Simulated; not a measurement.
Entries from a set of simulations; values are calculated unless marked as measured.

```cif
data_ni
_symmetry_space_group_name_H-M 'P 1'
_symmetry_Int_Tables_number 1
_cell_length_a 2.4890
_cell_length_b 8.2551
_cell_length_c 22.3679
_cell_angle_alpha 90.000
_cell_angle_beta 90.000
_cell_angle_gamma 98.671
_cell_volume 454.34
loop_
_atom_site_label
_atom_site_type_symbol
_atom_site_fract_x
_atom_site_fract_y
_atom_site_fract_z
_atom_site_occupancy
Ni1 Ni 0.11628 0.23256 0.38001 1
Ni2 Ni 0.48837 0.97674 0.40401 1
Ni3 Ni 0.86047 0.72093 0.42800 1
Ni4 Ni 0.23342 0.46686 0.44791 1
Ni5 Ni 0.60711 0.21428 0.47310 1
Ni6 Ni 0.97772 0.95542 0.49755 1
Ni7 Ni 0.34786 0.69555 0.52044 1
Ni8 Ni 0.72128 0.44236 0.54601 1
Ni9 Ni 0.09412 0.18802 0.56751 1
Ni10 Ni 0.46748 0.93491 0.59124 1
Ni11 Ni 0.84204 0.68399 0.61151 1
_calc_subject 'Simulated STM of Ni(533)'
_calc_method 'plane-wave DFT, PBE-D3(BJ), built-in PAW; Tersoff-Hamann images (and 3 further levels or steps)'
_calc_program 'unnamed code'
_calc_settings_of_one_run 'cutoff 420 eV, 24×8×1 k-mesh, Fermi-Dirac occupations, smearing width 0.05 eV, collinear spin, surface Ni(533), biases (-0.1, -0.5, -1, 0.1, 0.5, 1) V, heights (3, 5) Å, starting moments 0.7 0.7 0.7 0.7 0.7 0.7 0.7 0.7 0.7 0.7 0.7 μB'
_calc_cost '5 runs, 1.8 h in all on 4 threads of Arm Neoverse N1, shared host (the runs of this entry)'
_calc_notes 'The run is spin-polarised, with a total moment of 7.81 μB a cell (absolute 8.86). The program’s warnings: moment headroom below auto and xc potential rough in thin density. Windows of 0.1 eV or less hold few states of the mesh, so their images are sensitive to sampling. The in-plane cell was held at the value typed in, not relaxed.'
_calc_work_function '4.81 eV'
_calc_filled_states_sample_bias_minus_0p1_v_setpoint_the_mean_density_at_3_a 'corrugation 1.1 Å, highest over Ni'
_calc_filled_states_sample_bias_minus_0p1_v_setpoint_the_mean_density_at_5_a 'corrugation 0.74 Å, highest over Ni'
_calc_filled_states_sample_bias_minus_0p5_v_setpoint_the_mean_density_at_3_a 'corrugation 1.1 Å, highest over Ni'
_calc_filled_states_sample_bias_minus_0p5_v_setpoint_the_mean_density_at_5_a 'corrugation 0.74 Å, highest over Ni'
_calc_filled_states_sample_bias_minus_1_v_setpoint_the_mean_density_at_3_a 'corrugation 1.1 Å, highest over Ni'
_calc_filled_states_sample_bias_minus_1_v_setpoint_the_mean_density_at_5_a 'corrugation 0.72 Å, highest 0.7 Å off the nearest upper atom (Ni)'
_calc_empty_states_sample_bias_plus_0p1_v_setpoint_the_mean_density_at_3_a 'corrugation 1.1 Å, highest over Ni'
_calc_empty_states_sample_bias_plus_0p1_v_setpoint_the_mean_density_at_5_a 'corrugation 0.78 Å, highest over Ni'
_calc_empty_states_sample_bias_plus_0p5_v_setpoint_the_mean_density_at_3_a 'corrugation 1.1 Å, highest over Ni'
_calc_empty_states_sample_bias_plus_0p5_v_setpoint_the_mean_density_at_5_a 'corrugation 0.77 Å, highest over Ni'
_calc_empty_states_sample_bias_plus_1_v_setpoint_the_mean_density_at_3_a 'corrugation 1.1 Å, highest over Ni'
_calc_empty_states_sample_bias_plus_1_v_setpoint_the_mean_density_at_5_a 'corrugation 0.85 Å, highest over Ni'
```

[Logs are printed without paths, hosts, clocks, repeated set-up lines and the standing remarks that a program may print on its own settings, such as how far it seeks lower states.]

[Hosts, paths, dates, database ids (printed as entryN), source tags and the programs' standing remarks are cut or masked in the printed files.]
